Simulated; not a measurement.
# Gap series from Pd(110) / 4.75 Å vacuum / Pd(110)

Aim: how fast does the conductance fall with the vacuum gap, starting from Pd(110) / 4.75 Å vacuum / Pd(110)?

Method: plane-wave DFT, PBEsol, PAW files; density and current solved under bias between two reservoirs (Landauer), atoms on ideal sites; PAW set soft_1.

## Step 1: The starting structure

The cell holds 34 atoms: 34 Pd. Its edges and angles: a = 2.751 Å, b = 3.890 Å, c = 62.758 Å, α = 90.0°, β = 90.0°, γ = 90.0°. It derives from Pd. Regions: left lead, 17 atoms (17 Pd); right lead, 17 atoms (17 Pd). Vacuum lies along c.

## Step 2: The sweep at 4.75 Å

The density is solved on a 7×5 mesh with one point along the slab's normal, since vacuum closes the cell; the transmission takes a finer 16×12 mesh, because tunnelling weighs small parts of the zone. The current is taken at 300 K, and the energy step of 0.036 eV resolves that Fermi function; the density is filled with the wider smearing of 0.1 eV, which the coarser mesh needs. The outer part of each lead acts as a reservoir.

File input.yaml:

```yaml
crystal:
  lattice:
    - [2.7505039575, 0.0, 0.0]
    - [0.0, 3.8898, 0.0]
    - [0.0, 0.0, 62.7580633194]
  atoms:
    - { symbol: Pd, position: [0.0, 0.0, 0.1115394521] }
    - { symbol: Pd, position: [0.5, 0.5, 0.1334530025] }
    - { symbol: Pd, position: [0.0, 0.0, 0.1553665528] }
    - { symbol: Pd, position: [0.5, 0.5, 0.1772801031] }
    - { symbol: Pd, position: [0.0, 0.0, 0.1991936534] }
    - { symbol: Pd, position: [0.5, 0.5, 0.2211072038] }
    - { symbol: Pd, position: [0.0, 0.0, 0.2430207541] }
    - { symbol: Pd, position: [0.5, 0.5, 0.2649343044] }
    - { symbol: Pd, position: [0.0, 0.0, 0.2868478547] }
    - { symbol: Pd, position: [0.5, 0.5, 0.308761405] }
    - { symbol: Pd, position: [0.0, 0.0, 0.3306749554] }
    - { symbol: Pd, position: [0.5, 0.5, 0.3525885057] }
    - { symbol: Pd, position: [0.0, 0.0, 0.374502056] }
    - { symbol: Pd, position: [0.5, 0.5, 0.3964156063] }
    - { symbol: Pd, position: [0.0, 0.0, 0.4183291567] }
    - { symbol: Pd, position: [0.5, 0.5, 0.440242707] }
    - { symbol: Pd, position: [0.0, 0.0, 0.4621562573] }
    - { symbol: Pd, position: [0.0, 0.0, 0.5378437427] }
    - { symbol: Pd, position: [0.5, 0.5, 0.559757293] }
    - { symbol: Pd, position: [0.0, 0.0, 0.5816708433] }
    - { symbol: Pd, position: [0.5, 0.5, 0.6035843937] }
    - { symbol: Pd, position: [0.0, 0.0, 0.625497944] }
    - { symbol: Pd, position: [0.5, 0.5, 0.6474114943] }
    - { symbol: Pd, position: [0.0, 0.0, 0.6693250446] }
    - { symbol: Pd, position: [0.5, 0.5, 0.691238595] }
    - { symbol: Pd, position: [0.0, 0.0, 0.7131521453] }
    - { symbol: Pd, position: [0.5, 0.5, 0.7350656956] }
    - { symbol: Pd, position: [0.0, 0.0, 0.7569792459] }
    - { symbol: Pd, position: [0.5, 0.5, 0.7788927962] }
    - { symbol: Pd, position: [0.0, 0.0, 0.8008063466] }
    - { symbol: Pd, position: [0.5, 0.5, 0.8227198969] }
    - { symbol: Pd, position: [0.0, 0.0, 0.8446334472] }
    - { symbol: Pd, position: [0.5, 0.5, 0.8665469975] }
    - { symbol: Pd, position: [0.0, 0.0, 0.8884605479] }
kpoints:
  mp_grid: { grid: [7, 5, 1] }
hamiltonian:
  xc: pbesol
  pseudopotentials: { kind: paw, paw: { folder: soft_1 }, xc_functional: pbe }
scf:
  occupations: { method: fermi_dirac, width: 0.1 }
  max_iter: 80
output:
  current_voltage:
    leads: [[7, 9], [24, 26]]
    bias: [0.6]
    kmesh: [16, 12]
    de: 0.036
    electrode_ends: [16, 17]
  write_potential: true
  write_density: true
  volumetric_format: npy
  elf: true
```

Command:

```sh
dft run input.yaml --threads 4 --pin off --max-ram 15360MiB --backend cpu --events-out ev --progress --plain --runs-dir out
```

Numbers of over 12 decimals in the logs are rounded to 6 here.

The program printed:

```text
Engine: dft, aarch64-unknown-linux-gnu
Pseudopotentials: kind: paw
Pseudopotential: Pd, paw, valence charge 18, recommended cutoff 420 eV (normal), soft_1/Pd.paw
Functional definition: PBEsol
  exchange = pbesol_x
  correlation = pbesol_c
Crystal: 34 atoms, lattice volume = 671.443 Å³
Basis set: ecut = 420 eV, 13197 PW (Γ)
Bands: 368, of which v1, the nominal top of the filled ones, is band 306 counted from 1 (305 counted from 0)
Symmetry: 8 space group operations
Space group: Pmmm (ITA 47), of the structure as read, at distance tolerance 8.8e-5 Å
k-points: 12 of 35
Non-local potential: Pd, projectors of the file, l = 0: 2, l = 1: 2, l = 2: 2, l = 3: 1
PAW form: soft (Blöchl's): semilocal exchange-correlation on the pseudo side does not see the compensation charge
PAW frozen core: Pd, regenerated for the run's functional, and the local potential with it (the file was generated under x = pbe(κ = 0.804, μ = 0.219515), c = pbe(β = 0.066725))
PAW one-centre angular grid: Pd, 590 points (default); XC on 64 Gauss nodes
Initial density: superposition of atomic densities (neutral atoms: chi_scale 0, normalization atom)
Initial wavefunctions: pseudopotential atomic-orbital guess
Functional: x = pbesol(κ = 0.804, μ = 0.123457), c = pbesol(β = 0.046)
SCF iter   1: F=—  HF=-234862.567621 eV  |F-HF|=—  |Δ(HF+E_count)|=         —  Δρ=1.48e-1  dr2=2.34e2  ethr=3.10e-3  ⟨swp⟩=5.7  Hψ=17437  notcnv=0  defer=193
preconditioner: auto → LDOS  [metal: Δε(μ)=0.002 eV  Ē_g=7.505 eV  σ=0.100 eV  W_gap=0.00  n_scr=196 (ndim 8)  ℏωp=26.4 eV  f_vac=0.238  D(μ)=68.66/eV (n_scr^D=894)  β→1.0]
SCF iter   2: F=—  HF=-234891.609404 eV  |F-HF|=—  |Δ(HF+E_count)|=    2.90e1  Δρ=2.01e-1  dr2=2.44e2  ethr=3.10e-3  ⟨swp⟩=3.8  Hψ=11587  notcnv=0  defer=370
SCF iter   3: F=—  HF=-234825.833746 eV  |F-HF|=—  |Δ(HF+E_count)|=    6.58e1  Δρ=3.83e-2  dr2=9.93e0  ethr=3.10e-3  ⟨swp⟩=2.4  Hψ=9192  notcnv=0  defer=492
SCF iter   4: F=—  HF=-234823.781629 eV  |F-HF|=—  |Δ(HF+E_count)|=    2.05e0  Δρ=6.21e-3  dr2=7.44e-1  ethr=1.62e-3  ⟨swp⟩=2.7  Hψ=7090  notcnv=0  defer=462
SCF iter   5: F=—  HF=-234823.680628 eV  |F-HF|=—  |Δ(HF+E_count)|=   1.01e-1  Δρ=2.01e-3  dr2=9.86e-2  ethr=1.22e-4  ⟨swp⟩=2.2  Hψ=6410  notcnv=0  defer=446
SCF iter   6: F=—  HF=-234823.684381 eV  |F-HF|=—  |Δ(HF+E_count)|=   3.75e-3  Δρ=1.22e-3  dr2=4.12e-2  ethr=1.61e-5  ⟨swp⟩=2.0  Hψ=5728  notcnv=0  defer=446
SCF iter   7: F=—  HF=-234823.681732 eV  |F-HF|=—  |Δ(HF+E_count)|=   2.65e-3  Δρ=6.15e-4  dr2=1.13e-2  ethr=6.73e-6  ⟨swp⟩=1.8  Hψ=4907  notcnv=0  defer=446
SCF iter   8: F=—  HF=-234823.681624 eV  |F-HF|=—  |Δ(HF+E_count)|=   1.09e-4  Δρ=3.41e-4  dr2=1.74e-3  ethr=1.85e-6  ⟨swp⟩=1.6  Hψ=4335  notcnv=0  defer=446
SCF iter   9: F=—  HF=-234823.681618 eV  |F-HF|=—  |Δ(HF+E_count)|=   5.87e-6  Δρ=1.22e-4  dr2=4.30e-4  ethr=2.84e-7  ⟨swp⟩=2.0  Hψ=5746  notcnv=0  defer=446
SCF iter  10: F=—  HF=-234823.681618 eV  |F-HF|=—  |Δ(HF+E_count)|=   8.27e-8  Δρ=5.29e-5  dr2=5.13e-5  ethr=7.02e-8  ⟨swp⟩=2.0  Hψ=5214  notcnv=0  defer=446
SCF iter  11: F=—  HF=-234823.681158 eV  |F-HF|=—  |Δ(HF+E_count)|=   4.60e-4  Δρ=2.94e-5  dr2=1.61e-5  ethr=8.39e-9  ⟨swp⟩=2.2  Hψ=6452  notcnv=0  defer=446
SCF iter  12: F=—  HF=-234823.681158 eV  |F-HF|=—  |Δ(HF+E_count)|=   6.23e-7  Δρ=1.25e-5  dr2=2.87e-6  ethr=2.64e-9  ⟨swp⟩=2.2  Hψ=5726  notcnv=0  defer=446
SCF iter  13: F=—  HF=-234823.681158 eV  |F-HF|=—  |Δ(HF+E_count)|=   1.35e-7  Δρ=6.67e-6  dr2=7.48e-7  ethr=4.69e-10  ⟨swp⟩=1.9  Hψ=5766  notcnv=0  defer=446
SCF iter  14: F=—  HF=-234823.681158 eV  |F-HF|=—  |Δ(HF+E_count)|=   1.80e-9  Δρ=2.41e-6  dr2=1.45e-7  ethr=1.22e-10  ⟨swp⟩=1.9  Hψ=5099  notcnv=0  defer=446
SCF iter  15: F=-234823.681158 eV  HF=-234823.681158 eV  |F-HF|=6.60e-8  |Δ(HF+E_count)|=   4.80e-9  Δρ=1.29e-6  dr2=7.08e-8  ethr=1.63e-11  ⟨swp⟩=11.8  Hψ=16580  notcnv=0
SCF 1 converged in 15 iterations: F = -234823.681158 eV  dr2 = 7.08e-8
  greatest PAW one-centre occupation: 0.999 electrons in one spin orbital (limit 2), on the Pd atom at site 33 (counted from 0), in its partial waves of l = 0
bias +0 V, iteration  1: dr2 4.80e-1 eV, mean Fermi level 13.3163 eV
bias +0 V, iteration  2: dr2 1.69e-2 eV, mean Fermi level 13.3145 eV
bias +0 V, iteration  3: dr2 1.06e-2 eV, mean Fermi level 13.3184 eV
bias +0 V, iteration  4: dr2 1.52e-3 eV, mean Fermi level 13.3164 eV
bias +0 V, iteration  5: dr2 3.64e-4 eV, mean Fermi level 13.3170 eV
bias +0 V, iteration  6: dr2 5.05e-5 eV, mean Fermi level 13.3171 eV
bias +0 V, iteration  7: dr2 6.71e-6 eV, mean Fermi level 13.3170 eV
bias +0 V, iteration  8: dr2 3.16e-6 eV, mean Fermi level 13.3170 eV
bias +0 V, iteration  9: dr2 2.91e-7 eV, mean Fermi level 13.3170 eV
bias +0 V, iteration 10: dr2 6.41e-8 eV, mean Fermi level 13.3170 eV
bias +0.6 V, iteration  1: dr2 3.62e3 eV, mean Fermi level 13.4229 eV
bias +0.6 V, iteration  2: dr2 1.44e3 eV, mean Fermi level 13.3282 eV
bias +0.6 V, iteration  3: dr2 4.73e-1 eV, mean Fermi level 13.3269 eV
bias +0.6 V, iteration  4: dr2 1.84e1 eV, mean Fermi level 13.3186 eV
bias +0.6 V, iteration  5: dr2 1.27e0 eV, mean Fermi level 13.3157 eV
bias +0.6 V, iteration  6: dr2 1.56e0 eV, mean Fermi level 13.3160 eV
bias +0.6 V, iteration  7: dr2 1.68e-2 eV, mean Fermi level 13.3171 eV
bias +0.6 V, iteration  8: dr2 1.83e-1 eV, mean Fermi level 13.3176 eV
bias +0.6 V, iteration  9: dr2 2.75e-3 eV, mean Fermi level 13.3174 eV
bias +0.6 V, iteration 10: dr2 2.95e-3 eV, mean Fermi level 13.3175 eV
bias +0.6 V, iteration 11: dr2 4.30e-5 eV, mean Fermi level 13.3176 eV
bias +0.6 V, iteration 12: dr2 4.87e-4 eV, mean Fermi level 13.3175 eV
bias +0.6 V, iteration 13: dr2 4.76e-5 eV, mean Fermi level 13.3175 eV
bias +0.6 V, iteration 14: dr2 3.13e-5 eV, mean Fermi level 13.3175 eV
bias +0.6 V, iteration 15: dr2 6.67e-6 eV, mean Fermi level 13.3175 eV
bias +0.6 V, iteration 16: dr2 3.78e-6 eV, mean Fermi level 13.3175 eV
bias +0.6 V, iteration 17: dr2 2.02e-7 eV, mean Fermi level 13.3175 eV
bias +0.6 V, iteration 18: dr2 2.43e-7 eV, mean Fermi level 13.3175 eV
bias +0.6 V, iteration 19: dr2 9.35e-8 eV, mean Fermi level 13.3175 eV
transmission: 216 of 2142 steps passed
transmission: 432 of 2142 steps passed
[...]
transmission: 2205 of 2205 steps passed
WARN: The output density's exchange-correlation potential varies sharply where the density is thin. Do not read a vacuum level from v_tot or v_xc, or from such a field of the output density. On a cell that repeats whose density bears no net charge and no dipole along the vacuum's axis use v_es (v_loc + v_h of the components); under efield.dipole_correction with no amplitude use v_es + v_field, which holds any externa [...]
SCF converged after 15 iterations
Free energy (F): -234823.681158 eV
Harris-Foulkes:  -234823.681158 eV  (|F-HF|=6.60e-8)
Internal energy: -234821.449226 eV  (E = F + TS)
E sigma→0 (E₀):  -234822.565192 eV
Entropy (-TS):   -2.231932 eV (-65.645 meV/atom)
Fermi energy:    13.312259 eV
--- Per-component energies (eV) ---
  E_band       = -8575.398369
  E_kinetic    = 15232.025980
  E_local      = -1143164.295643  (includes V_loc(G=0)·N_el)
  E_nonlocal   = 12671.002496
  E_hartree    = 563558.447219
  E_xc         = -4673.500464
  E_vxc        = -5930.848320  (∫ρ·V_xc dr)
  E_paw        = -127333.712682  (= ΣΔE_a)
  E_vpaw       = -14500.060908  (= ΣTr[D̂ρ^β])
  E_aug_tail   = 0.007790  (compensation charges beyond the density's cutoff)
  E_ewald      = 448878.290222
  E_core_change = 10.285857  (= ΣΔE_core)
  E_smearing   = -2.231932  (= −TS)
  E_closure    = -0.000000  (closes the sum)
  Σ components = -234823.681158   (vs F -234823.681158, Δ=0.00e0)
--- Band table (eV; the first three rows and the last of 12) ---
  k-point 0: bands = [... 302 lower, 13.1338, 13.1344, 13.1414, 13.1414, 13.2187, 13.2189, 13.2355, 13.3208, ... 58 higher]
  k-point 1: bands = [... 302 lower, 13.0888, 13.0888, 13.0930, 13.0935, 13.1542, 13.2412, 13.2413, 13.2635, ... 58 higher]
  k-point 2: bands = [... 302 lower, 13.0365, 13.0370, 13.0405, 13.0406, 13.1437, 13.1442, 13.1576, 13.1577, ... 58 higher]
  k-point 11: bands = [... 302 lower, 13.4090, 13.4090, 13.4215, 13.4274, 13.7173, 13.7244, 14.4147, 14.4267, ... 58 higher]
--- Current–voltage curve ---
  leads      : [7, 9] from 7.00 to 29.00 and [24, 26] from 33.75 to 55.76 Å, reservoirs outside 21.00 and 41.76
  electrodes : end at 29.00 and 33.75 Å
  density    : 415 bands, filled at a thermal energy of 1.000e-1 eV; current at 300 K
  bias (V)   current (A)   every other point   every other energy   edges, levels   drop (V)   electrons moved   misfit (meV)   iterations
        +0      0.0000e0            0.0000e0             0.0000e0        0.0000e0     +0.000            0.00e0           55.4   10
      +0.6     4.6241e-6           4.5183e-6            4.6287e-6       1.9351e-7     +0.590           1.34e-2           56.6   19
  At 0 V the conductance is 1.0789e-5 S, 1.0085e14 S/m².
```

It took 31 min on 4 threads of Arm Neoverse V1, shared host; peak memory 8.4 GiB; 1.9 h of CPU time.

The column dr2 measures how far the density is from self-consistency, as an energy; F and HF (Harris–Foulkes) agree once it is small.

This step gave:

```
free energy                               : -234823.6812 eV
energy at zero smearing                   : -234822.5652 eV
Fermi energy                              : 13.31 eV
conductance at 0 V                        : 1.01e14 S/m²
conductance at 0 V per cell               : 0.1393 G₀
current at 0.6 V                          : 4.62e-6 A
voltage drop at 0.6 V                     : 0.5903 V
cell area                                 : 10.70 Å²
I/V at the lowest positive bias, per cell : 0.09947 G₀
```

Cell area 10.699 Å². The current through one cell, I by bias:

| bias (V) | current through one cell, I (μA) |
| --- | --- |
| 0.000 | 0 |
| 0.600 | 4.62 |

Curves for up to five of the biases; the window between the two Fermi levels is ±V/2. Table of transmission per spin, zone mean by energy, zero at the mean Fermi level; read off at these points:

| energy (eV) | 0 V | 0.6 V |
| --- | --- | --- |
| -0.576 | - | 0.0915 |
| -0.504 | - | 0.0982 |
| -0.468 | - | 0.102 |
| -0.396 | - | 0.106 |
| -0.360 | - | 0.109 |
| -0.288 | 0.153 | 0.0907 |
| -0.252 | 0.160 | 0.0992 |
| -0.180 | 0.167 | 0.0971 |
| -0.144 | 0.172 | 0.0955 |
| -0.072 | 0.171 | 0.0950 |
| -0.036 | 0.151 | 0.0965 |
| 0.000 | 0.121 | 0.0974 |
| 0.036 | 0.133 | 0.100 |
| 0.072 | 0.126 | 0.104 |
| 0.144 | 0.106 | 0.111 |
| 0.180 | 0.104 | 0.107 |
| 0.252 | 0.0951 | 0.105 |
| 0.288 | 0.0960 | 0.0957 |
| 0.360 | - | 0.0950 |
| 0.396 | - | 0.0981 |
| 0.468 | - | 0.103 |
| 0.504 | - | 0.103 |
| 0.576 | - | 0.109 |

The open channels of the leads at 0 V, zone mean by energy, zero at the Fermi level:

| energy (eV) | channels left | channels right |
| --- | --- | --- |
| -0.288 | 3.29 | 3.29 |
| -0.252 | 3.30 | 3.30 |
| -0.216 | 3.32 | 3.32 |
| -0.180 | 3.20 | 3.20 |
| -0.144 | 3.29 | 3.29 |
| -0.108 | 3 | 3 |
| -0.072 | 2.78 | 2.78 |
| -0.036 | 2.67 | 2.67 |
| 0.000 | 2.23 | 2.23 |
| 0.036 | 1.95 | 1.95 |
| 0.072 | 1.77 | 1.77 |
| 0.108 | 1.68 | 1.68 |
| 0.144 | 1.62 | 1.62 |
| 0.180 | 1.59 | 1.59 |
| 0.216 | 1.26 | 1.26 |
| 0.252 | 1.24 | 1.24 |
| 0.288 | 0.943 | 0.943 |

Table of Hartree potential energy less that at 0 V, planar mean, 0.6 V by z:

z (Å), Hartree potential energy less that at 0 V, planar mean, 0.6 V (eV) and a bar from the least value:
```
      0.0      0.001 ###############
      2.5      0.134 ######################
      5.0      0.264 ############################
      7.5      0.300 ##############################
     10.0      0.300 ##############################
     12.5      0.299 ##############################
     15.0      0.298 ##############################
     17.5      0.296 ##############################
     20.0      0.293 ##############################
     22.5      0.295 ##############################
     25.0      0.295 ##############################
     27.5      0.292 ##############################
     30.0      0.255 ############################
     32.5     -0.228 ####
     35.0     -0.292 
     37.5     -0.296 
     40.0     -0.295 
     42.5     -0.296 
     45.0     -0.296 
     47.5     -0.297 
     50.0     -0.298 
     52.5     -0.299 
     55.0     -0.299 
     57.5     -0.274 #
     60.0     -0.146 ########
     62.5     -0.013 ##############
```

Valence density in the ca plane at fractional y = 0.000, with atoms of Pd within 0.2 Å of it. It is the smooth field of the valence electrons, not physical close to the nuclei.

Ten even steps from '0' (0 e/Å³) to '9' (16 e/Å³), each cell a mean:
```
86200026851000377300015851000377300000000000
32000002310000132100002320000123100000000000
00000000000000000000000000000000000000000000
00000000000000000000000000000000000000000000
00000000000000000000000000000000000000000000
11000001110000011000001110000011000000000000
65100014630000255200014641000255200000000000
98300027961000499300017962000489400000000000
```
Columns run along c (16.0 Å, from fractional 0.71 to 0.97 of the cell), rows up along a (2.8 Å). Atoms in or near the plane, at fractional coordinates: Pd at (0.76, 0.00), Pd at (0.80, 0.00), Pd at (0.84, 0.00), Pd at (0.89, 0.00).

Electrostatic potential energy in the ca plane at fractional y = 0.000, with atoms of Pd within 0.2 Å of it. With pseudopotentials it is smooth inside the atoms' cores, unlike the true potential.

Ten even steps from '0' (-60 eV) to '9' (18 eV), each cell a mean:
```
01489851026997301479852025897410379999999999
34699974358998644689974357998644689999999999
77899998789999877899998789999877899999999999
99999999999999999999999999999999999999999999
88999998899999988999999899999988999999999999
56799986568999755799986568999755799999999999
12589852136997422589963136998422489999999999
00379840015996200379851015897300279999999999
```
Columns run along c (16.0 Å, from fractional 0.71 to 0.97 of the cell; values clipped at the 3rd and 97th percentile), rows up along a (2.8 Å). Atoms in or near the plane, at fractional coordinates: Pd at (0.76, 0.00), Pd at (0.80, 0.00), Pd at (0.84, 0.00), Pd at (0.89, 0.00).

ELF in the ca plane at fractional y = 0.000, with atoms of Pd within 0.2 Å of it. It is the smooth field of the valence electrons, not physical close to the nuclei.

Values, 5 rows by 16 columns, each cell a mean:
```
0.37 0.24 0.37 0.38 0.23 0.38 0.35 0.28 0.37 0.30 0.34 0.37 0.22 0.04 0.00 0.00
0.31 0.18 0.26 0.28 0.17 0.30 0.24 0.19 0.32 0.20 0.22 0.32 0.16 0.03 0.00 0.00
0.21 0.16 0.19 0.20 0.16 0.20 0.18 0.17 0.21 0.17 0.17 0.22 0.15 0.03 0.00 0.00
0.38 0.20 0.33 0.34 0.19 0.37 0.29 0.22 0.39 0.24 0.27 0.39 0.18 0.04 0.00 0.00
0.32 0.25 0.35 0.35 0.24 0.33 0.34 0.30 0.30 0.31 0.34 0.32 0.23 0.04 0.00 0.00
```
Columns run along c (16.0 Å, from fractional 0.71 to 0.97 of the cell), rows up along a (2.8 Å). Atoms in or near the plane, at fractional coordinates: Pd at (0.76, 0.00), Pd at (0.80, 0.00), Pd at (0.84, 0.00), Pd at (0.89, 0.00).

I/V at 0.6 V is 0.09947 G0 per cell. The conductance at 0 V is 1.4 times that: the 0 V transmission averaged over ±0.3 eV is 0.13; the step from there to 0.099 is the change of the transmission under bias.

By hand: at 0.6 V the transmission averages 0.0998 per spin between −V/2 and V/2, so I ≈ G0 T V = 7.748×10⁻⁵ S × 0.0998 × 0.6 V = 4.6e-6 A, against 4.6e-6 A from the program's sum.

(Part 1 of 2 ends here.)

[Logs are printed without paths, hosts, clocks, repeated set-up lines and the standing remarks that a program may print on its own settings, such as how far it seeks lower states.]

[Hosts, paths, dates, database ids (printed as entryN), source tags and the programs' standing remarks are cut or masked in the printed files.]
